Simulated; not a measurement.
# Squeezing and shearing random alloy of the zinc-blende GaP-GaAs line, x = 0.875 (64 atoms)

How stiff is random alloy of the zinc-blende GaP-GaAs line, x = 0.875 (64 atoms)?

Main program and level: unnamed code; Kohn-Sham DFT, PBE, PAW (set soft_2), plane waves.

### 1. Set-up

The cell holds 64 atoms: 32 Ga, 28 As and 4 P. Cell: a = 11.440 Å, b = 11.440 Å, c = 11.440 Å, α = 90.0°, β = 90.0°, γ = 90.0°. It derives from GaP and GaAs. Zinc-blende GaP-GaAs: 64 atoms, 28 of 32 P sites given to As at random, cell and internal coordinates interpolated linearly between the end members (Vegard's rule); not relaxed, displaced by a Gaussian of 0.02 Å. Lattice constants are starting values near those of PBE.

Limits known from the start: Sampling is at Γ alone.

### 2. Single point at the start

A single point comes first, to see the forces before anything moves.

Input file input.yaml:

```yaml
crystal:
  lattice:
    - [11.44, 0.0, 0.0]
    - [0.0, 11.44, 0.0]
    - [0.0, 0.0, 11.44]
  atoms:
    - { symbol: Ga, position: [0.00284, 0.99893, 0.99908] }
    - { symbol: As, position: [0.12312, 0.12651, 0.12098] }
    - { symbol: Ga, position: [0.00305, 0.24867, 0.25056] }
    - { symbol: P, position: [0.12456, 0.37756, 0.3714] }
    - { symbol: Ga, position: [0.24944, 0.99933, 0.25198] }
    - { symbol: P, position: [0.37308, 0.1247, 0.37347] }
    - { symbol: Ga, position: [0.25007, 0.25102, 0.99808] }
    - { symbol: As, position: [0.377, 0.37658, 0.12588] }
    - { symbol: Ga, position: [0.00157, 0.9988, 0.49979] }
    - { symbol: As, position: [0.12336, 0.12453, 0.62593] }
    - { symbol: Ga, position: [0.99879, 0.24931, 0.7488] }
    - { symbol: As, position: [0.12352, 0.37383, 0.87498] }
    - { symbol: Ga, position: [0.24805, 0.00041, 0.7529] }
    - { symbol: As, position: [0.3763, 0.12466, 0.87345] }
    - { symbol: Ga, position: [0.24869, 0.25296, 0.50009] }
    - { symbol: As, position: [0.37389, 0.37533, 0.62867] }
    - { symbol: Ga, position: [0.00021, 0.50108, 0.00052] }
    - { symbol: As, position: [0.12438, 0.623, 0.12439] }
    - { symbol: Ga, position: [0.99963, 0.75103, 0.25147] }
    - { symbol: As, position: [0.12663, 0.8755, 0.37655] }
    - { symbol: Ga, position: [0.24868, 0.50219, 0.2509] }
    - { symbol: As, position: [0.37448, 0.62585, 0.37487] }
    - { symbol: Ga, position: [0.25198, 0.75266, 0.00382] }
    - { symbol: As, position: [0.37256, 0.87248, 0.12412] }
    - { symbol: Ga, position: [0.00028, 0.50153, 0.50055] }
    - { symbol: As, position: [0.12146, 0.62446, 0.62645] }
    - { symbol: Ga, position: [0.0004, 0.75133, 0.74961] }
    - { symbol: As, position: [0.12465, 0.87533, 0.87572] }
    - { symbol: Ga, position: [0.25035, 0.50021, 0.74883] }
    - { symbol: As, position: [0.37566, 0.62521, 0.87697] }
    - { symbol: Ga, position: [0.2521, 0.75032, 0.49934] }
    - { symbol: As, position: [0.37388, 0.87574, 0.62514] }
    - { symbol: Ga, position: [0.4994, 8.0e-05, 0.99892] }
    - { symbol: P, position: [0.62622, 0.12422, 0.12714] }
    - { symbol: Ga, position: [0.50071, 0.25104, 0.24809] }
    - { symbol: As, position: [0.6253, 0.37629, 0.37333] }
    - { symbol: Ga, position: [0.74953, 6.0e-05, 0.2476] }
    - { symbol: As, position: [0.87555, 0.12648, 0.3735] }
    - { symbol: Ga, position: [0.75061, 0.24771, 0.99993] }
    - { symbol: As, position: [0.87218, 0.37696, 0.12571] }
    - { symbol: Ga, position: [0.49996, 0.99864, 0.50223] }
    - { symbol: P, position: [0.62844, 0.12175, 0.62716] }
    - { symbol: Ga, position: [0.50285, 0.25059, 0.7479] }
    - { symbol: As, position: [0.62651, 0.37468, 0.87394] }
    - { symbol: Ga, position: [0.74785, 0.00096, 0.75139] }
    - { symbol: As, position: [0.87391, 0.12591, 0.873] }
    - { symbol: Ga, position: [0.7514, 0.25008, 0.49967] }
    - { symbol: As, position: [0.87482, 0.37652, 0.62631] }
    - { symbol: Ga, position: [0.50093, 0.50024, 0.00014] }
    - { symbol: As, position: [0.62608, 0.62541, 0.12619] }
    - { symbol: Ga, position: [0.49946, 0.74574, 0.25182] }
    - { symbol: As, position: [0.62882, 0.87577, 0.37482] }
    - { symbol: Ga, position: [0.74976, 0.49979, 0.25003] }
    - { symbol: As, position: [0.87304, 0.6241, 0.37326] }
    - { symbol: Ga, position: [0.75043, 0.74948, 0.00087] }
    - { symbol: As, position: [0.87469, 0.87672, 0.12537] }
    - { symbol: Ga, position: [0.50383, 0.49668, 0.49887] }
    - { symbol: As, position: [0.62658, 0.62942, 0.62457] }
    - { symbol: Ga, position: [0.50008, 0.7496, 0.75233] }
    - { symbol: As, position: [0.6245, 0.87619, 0.87444] }
    - { symbol: Ga, position: [0.74778, 0.50055, 0.75088] }
    - { symbol: As, position: [0.87726, 0.62481, 0.87392] }
    - { symbol: Ga, position: [0.75098, 0.75042, 0.50049] }
    - { symbol: As, position: [0.87487, 0.87703, 0.62565] }
kpoints:
  mp_grid: { grid: [1, 1, 1] }
hamiltonian:
  xc: pbe
scf:
  occupations: { method: fermi_dirac, width: 0.05 }
output:
  forces: true
```

Launch:

```sh
$ dft run input.yaml --threads 4 --pin off --max-ram 8192MiB --backend cpu --events-out ev --progress --plain --runs-dir out
```

Numbers of over 12 decimals in the logs are rounded to 6 here.

The log of the run:

```text
[...]
Pseudopotentials: kind: paw
Pseudopotential: Ga, paw, valence charge 13, recommended cutoff 420 eV (normal), Ga.paw
Pseudopotential: As, paw, valence charge 15, recommended cutoff 420 eV (normal), As.paw
Pseudopotential: P, paw, valence charge 5, recommended cutoff 420 eV (normal), P.paw
[... 5 lines on functional and potentials left out ...]
Crystal: 64 atoms, lattice volume = 1497.194 Å³
Basis set: ecut = 420 eV, 29279 PW (Γ), exchange–correlation on 160×160×160 points (8 copies of the dense FFT grid, shifted against one another)
Bands: 492, of which v1, the nominal top of the filled ones, is band 428 counted from 1 (427 counted from 0)
Symmetry: 1 space group operations
Space group: P1 (ITA 1), of the structure as read, at distance tolerance 1.1e-4 Å
k-points: 1
[... 7 lines on functional and potentials left out ...]
Initial density: superposition of atomic densities (neutral atoms: chi_scale 0, normalization atom), corrected by the library's trained network
Initial wavefunctions: pseudopotential atomic-orbital guess
[...]
SCF iter   1: F=—  HF=-260067.533983 eV  |F-HF|=—  |Δ(HF+E_count)|=         —  Δρ=1.77e-3  dr2=2.77e-2  ethr=1.77e-3  ⟨swp⟩=6.0  Hψ=1796  notcnv=0  defer=13
preconditioner: auto → LDOS  [insulator: Δε(μ)=0.270 eV  Ē_g=13.727 eV  σ=0.050 eV  W_gap=0.87  n_scr=388 (ndim 8)  ℏωp=23.0 eV  f_vac=0.091  D(μ)=6.53/eV (n_scr^D=18)  ε∞_Penn≈3.8  β→1.0]
[...]
SCF iter   6: F=—  HF=-260067.495708 eV  |F-HF|=—  |Δ(HF+E_count)|=   1.60e-6  Δρ=4.83e-6  dr2=1.30e-6  ethr=4.15e-10  ⟨swp⟩=3.0  Hψ=792  notcnv=0  defer=47
SCF iter   7: F=-260067.495708 eV  HF=-260067.495708 eV  |F-HF|=2.71e-9  |Δ(HF+E_count)|=   1.67e-7  Δρ=1.41e-6  dr2=4.58e-8  ethr=1.17e-11  ⟨swp⟩=3.0  Hψ=2081  notcnv=0
SCF 1 converged in 7 iterations: F = -260067.495708 eV  dr2 = 4.58e-8
[...]
SCF converged after 7 iterations
Free energy (F): -260067.495708 eV
Harris-Foulkes:  -260067.495708 eV  (|F-HF|=2.71e-9)
Internal energy: -260067.424689 eV  (E = F + TS)
E sigma→0 (E₀):  -260067.460198 eV
Entropy (-TS):   -0.071018 eV (-1.110 meV/atom)
Fermi energy:    7.655341 eV
--- Per-component energies (eV) ---
[...]
Σ components = -260067.495708   (vs F -260067.495708, Δ=0.00e0)
--- Forces (eV/Å), atoms counted from 1 ---
  atom   1  Ga    -0.49261033     0.16375912    -0.05447292
  atom   2  As     0.42139969    -0.16073236     0.38813667
  atom   3  Ga    -0.04412656     0.59078800     0.06324657
  atom   4  P      0.07225224    -0.11396449     0.38796026
[...]
atom  64  As    -0.01811831    -0.08650655    -0.00570365
  max |Σ_I F_I| component: 1.85e-5 eV/Å
```

The job ended after 19 s (4 threads of Arm Neoverse V1, shared host; peak memory 2.2 GiB; 74 s of CPU time).

The r.m.s. force at the start is 0.26 eV/Å.

### 3. Cell and atoms relaxed

The cell is relaxed with the atoms, since the starting lattice needn't suit this functional.

Input file input.yaml:

```yaml
crystal:
  lattice:
    - [11.44, 0.0, 0.0]
    - [0.0, 11.44, 0.0]
    - [0.0, 0.0, 11.44]
  atoms:
    [... the 64 atom lines of step 2 ...]
kpoints:
  mp_grid: { grid: [1, 1, 1] }
hamiltonian:
  xc: pbe
scf:
  occupations: { method: fermi_dirac, width: 0.05 }
output:
  forces: true
relax:
  f_tol: 0.05
  max_steps: 150
  cell: {}
```

The log of the run:

```text
[...]
Crystal: 64 atoms, lattice volume = 1497.194 Å³
Basis set: ecut = 420 eV, 29279 PW (Γ), exchange–correlation on 160×160×160 points (8 copies of the dense FFT grid, shifted against one another)
Bands: 514, of which v1, the nominal top of the filled ones, is band 428 counted from 1 (427 counted from 0)
Symmetry: 1 space group operations
[...]
k-points: 1
[...]
SCF iter   1: F=—  HF=-260067.531713 eV  |F-HF|=—  |Δ(HF+E_count)|=         —  Δρ=1.78e-3  dr2=2.78e-2  ethr=1.77e-3  ⟨swp⟩=6.0  Hψ=1868  notcnv=0  defer=23
[...]
SCF iter   7: F=-260067.495708 eV  HF=-260067.495708 eV  |F-HF|=3.78e-9  |Δ(HF+E_count)|=   2.12e-7  Δρ=1.42e-6  dr2=4.20e-8  ethr=1.17e-11  ⟨swp⟩=3.0  Hψ=2024  notcnv=0
SCF 1 converged in 7 iterations: F = -260067.495708 eV  dr2 = 4.20e-8
[...]
relax step   1: F+E_penalty+E_count = -260067.49570756 eV  Δ(F+E_penalty+E_count) = +0.000e0 eV  max|allowed force component| = 7.786e-1 eV/Å  Δτ_max = 0.0000 Å  P = +0.171 GPa  Ω = 1497.194 Å³  (7 SCF iters, dr2 threshold 1.00e-7 eV, accepted)
[...]
relax step   2: F+E_penalty+E_count = -260068.05280867 eV  Δ(F+E_penalty+E_count) = -5.571e-1 eV  max|allowed force component| = 1.866e-1 eV/Å  Δτ_max = 0.1003 Å  P = +0.029 GPa  Ω = 1497.780 Å³  energy of the carried Pulay correction = -1.212e-4 eV  (7 SCF iters, dr2 threshold 6.40e-6 eV, accepted)
[...]
relax step   3: F+E_penalty+E_count = -260068.08724909 eV  Δ(F+E_penalty+E_count) = -3.444e-2 eV  max|allowed force component| = 3.193e-2 eV/Å  Δτ_max = 0.0403 Å  P = +0.012 GPa  Ω = 1498.085 Å³  energy of the carried Pulay correction = -1.844e-4 eV  (6 SCF iters, dr2 threshold 2.18e-6 eV, accepted)
[...]
relax step   4: F+E_penalty+E_count = -260068.08724912 eV  Δ(F+E_penalty+E_count) = -2.992e-8 eV  max|allowed force component| = 3.191e-2 eV/Å  Δτ_max = 0.0000 Å  P = +0.012 GPa  Ω = 1498.085 Å³  stress off target by 4.23e-2 GPa  SCF on the basis re-selected at this cell (its energy is not comparable with the rows above)  (5 SCF iters)
basis re-selected at this cell: Δ(F+E_penalty+E_count) = -2.992e-8 eV, ΔP = +0.000 GPa vs the last step (what re-selecting the basis moved, of the pressure what is left beyond the Pulay correction that the steps carried, after the strain that the cell walked since its last selection, [...]
SCF converged after 5 iterations
Free energy (F): -260068.087249 eV
[...]
Internal energy: -260068.013506 eV  (E = F + TS)
E sigma→0 (E₀):  -260068.050377 eV
Entropy (-TS):   -0.073743 eV (-1.152 meV/atom)
Fermi energy:    7.644836 eV
[...]
--- Forces (eV/Å), atoms counted from 1 ---
  atom   1  Ga    -0.01107118     0.03137830     0.00779959
  atom   2  As     0.00192916    -0.01079852     0.01620901
  atom   3  Ga     0.00193228    -0.00929513    -0.00327746
  atom   4  P      0.00010998     0.00917115     0.00178983
  atom   5  Ga     0.00017065     0.01321646    -0.02734771
  atom   6  P      0.00190503    -0.00246938     0.00251680
  atom   7  Ga     0.00628022    -0.00923613     0.00931185
  atom   8  As     0.00710229    -0.00514375    -0.00285479
  atom   9  Ga     0.00332763     0.03190907    -0.00945511
  atom  10  As    -0.00060040    -0.00496547     0.00683384
  atom  11  Ga    -0.00136717    -0.01463076    -0.01457524
  atom  12  As     0.00043018     0.01712679    -0.00055164
  atom  13  Ga     0.00944104     0.01211166    -0.02061197
  atom  14  As     0.00371021    -0.00808597     0.00418192
[...]
atom  63  Ga    -0.00774301     0.00235036    -0.01468632
  atom  64  As     0.00504859    -0.02055010     0.00377796
  max |Σ_I F_I| component: 2.73e-6 eV/Å
--- Stress (GPa, compression-positive) ---
        0.014688      -0.013734       0.015383
       -0.013734       0.007938      -0.015592
        0.015383      -0.015592       0.014103
  P = ⅓ Tr σ = 0.0122 GPa (0.122 kbar)
--- Relaxed structure (3 steps of the walk, 3 accepted, 1 SCFs on fresh bases) ---
  F+E_penalty+E_count = -260068.08724912 eV   max|allowed force component| = 3.191e-2 eV/Å   (the final SCF, on the basis selected at the relaxed cell)
  cell:  # Å, volume = 1498.0853 Å³
    - [11.441072, 0.00276871, -0.00272232]
    - [0.00276871, 11.443677, 0.00285502]
    - [-0.00272232, 0.00285502, 11.442063]
  atoms:
    - { symbol: Ga, position: [9.104364906808058e-5, 1.000440, 1.000443] }
    - { symbol: As, position: [0.126231, 0.126269, 0.126943] }
    - { symbol: Ga, position: [0.00303846, 0.253318, 0.253913] }
    - { symbol: P, position: [0.126228, 0.373759, 0.375119] }
[...]
- { symbol: As, position: [0.873874, 0.876592, 0.625138] }
```

Elapsed: 81 s, on 4 threads; peak memory 2.3 GiB.

The relaxation converged after 3 steps, with a largest force component of 0.032 eV/Å.

### 4. Single point at the relaxed geometry

The electronic structure is read at the final geometry, in a run of its own.

Input file input.yaml:

```yaml
crystal:
  lattice:
    - [11.44107, 0.00277, -0.00272]
    - [0.00277, 11.44368, 0.00286]
    - [-0.00272, 0.00286, 11.44206]
  atoms:
    - { symbol: Ga, position: [9.0e-05, 0.00044, 0.00044] }
    - { symbol: As, position: [0.12623, 0.12627, 0.12694] }
    - { symbol: Ga, position: [0.00304, 0.25332, 0.25391] }
    - { symbol: P, position: [0.12623, 0.37376, 0.37512] }
    - { symbol: Ga, position: [0.25426, 0.00395, 0.25424] }
    - { symbol: P, position: [0.37637, 0.12645, 0.37506] }
    [... 52 atom lines left out ...]
    - { symbol: Ga, position: [0.50014, 0.75125, 0.75029] }
    - { symbol: As, position: [0.62491, 0.87749, 0.87494] }
    - { symbol: Ga, position: [0.75055, 0.4996, 0.75018] }
    - { symbol: As, position: [0.87506, 0.62508, 0.87508] }
    - { symbol: Ga, position: [0.7502, 0.75093, 0.49969] }
    - { symbol: As, position: [0.87387, 0.87659, 0.62514] }
kpoints:
  mp_grid: { grid: [1, 1, 1] }
hamiltonian:
  xc: pbe
scf:
  occupations: { method: fermi_dirac, width: 0.05 }
output:
  forces: true
  stress: true
  populations: true
  dos:
    method: { smearing: { sigma: 0.15 } }
    de: 0.1
    projected: { site_lists: { As: [As], Ga: [Ga], P: [P] } }
  eigenvalues: true
  write_density: true
  write_potential: true
  volumetric_format: npy
```

The log of the run:

```text
[...]
Crystal: 64 atoms, lattice volume = 1498.085 Å³
Basis set: ecut = 420 eV, 29279 PW (Γ), exchange–correlation on 160×160×160 points (8 copies of the dense FFT grid, shifted against one another)
Bands: 514, of which v1, the nominal top of the filled ones, is band 428 counted from 1 (427 counted from 0)
Symmetry: 1 space group operations
[...]
k-points: 1
[...]
SCF iter   1: F=—  HF=-260068.122864 eV  |F-HF|=—  |Δ(HF+E_count)|=         —  Δρ=1.75e-3  dr2=2.55e-2  ethr=1.77e-3  ⟨swp⟩=6.0  Hψ=1883  notcnv=0  defer=22
[...]
SCF iter   7: F=-260068.087253 eV  HF=-260068.087253 eV  |F-HF|=2.47e-9  |Δ(HF+E_count)|=   1.79e-7  Δρ=1.44e-6  dr2=4.24e-8  ethr=1.17e-11  ⟨swp⟩=20.0  Hψ=5339  notcnv=0
SCF 1 converged in 7 iterations: F = -260068.087253 eV  dr2 = 4.24e-8
[...]
SCF converged after 7 iterations
Free energy (F): -260068.087253 eV
[...]
Internal energy: -260068.013505 eV  (E = F + TS)
E sigma→0 (E₀):  -260068.050379 eV
Entropy (-TS):   -0.073748 eV (-1.152 meV/atom)
Fermi energy:    7.644820 eV
[...]
--- Forces (eV/Å), atoms counted from 1 ---
  atom   1  Ga    -0.01113756     0.03125589     0.00829345
  atom   2  As     0.00195302    -0.01100725     0.01633753
  atom   3  Ga     0.00210830    -0.00946015    -0.00271165
  atom   4  P     -0.00005268     0.00893995     0.00160462
  atom   5  Ga    -0.00002432     0.01296644    -0.02728836
  atom   6  P      0.00158104    -0.00242200     0.00270363
  atom   7  Ga     0.00663604    -0.00915098     0.00947457
  atom   8  As     0.00675160    -0.00513404    -0.00280115
  atom   9  Ga     0.00295207     0.03119019    -0.00944389
  atom  10  As     0.00020148    -0.00476085     0.00673735
  atom  11  Ga    -0.00211468    -0.01448811    -0.01502093
  atom  12  As     0.00010664     0.01774041    -0.00015345
  atom  13  Ga     0.00935879     0.01230653    -0.02024292
  atom  14  As     0.00329213    -0.00876004     0.00379915
[...]
atom  63  Ga    -0.00721212     0.00248836    -0.01429170
  atom  64  As     0.00541231    -0.02052855     0.00348516
  max |Σ_I F_I| component: 1.20e-5 eV/Å
--- Stress (GPa, compression-positive) ---
        0.014734      -0.013947       0.015411
       -0.013947       0.007952      -0.015583
        0.015411      -0.015583       0.014150
  P = ⅓ Tr σ = 0.0123 GPa (0.123 kbar)
--- Band table (eV) ---
[...]
--- Löwdin populations: 64 sites ---
  site symbol       q [e]
     0     Ga     12.9177
     1     As     15.0454
     2     Ga     12.9182
[...]
63     As     15.0423
  spilling = 0.001490 (of n_electrons = 856.000000)
```

Elapsed: 37 s, on 4 threads; peak memory 2.3 GiB.

Numbers from this run:

```
free energy                                      : -260068.0873 eV
free energy per atom                             : -4063.5639 eV/atom
SCF cycles                                       : 7
pressure                                         : 0.01228 GPa
r.m.s. force component                           : 0.00952 eV/Å
longest force                                    : 0.0342 eV/Å
Fermi energy                                     : 7.645 eV
gap (highest filled to lowest empty level) : 0.2762 eV
levels partly filled by over 2 per cent          : 4
spilling of the projection                       : 0.00149
```

(Part 1 of 3 ends here.)

[Logs are printed without paths, hosts, clocks, repeated set-up lines and the standing remarks that a program may print on its own settings, such as how far it seeks lower states.]

[Hosts, paths, dates, database ids (printed as entryN), source tags and the programs' standing remarks are cut or masked in the printed files.]
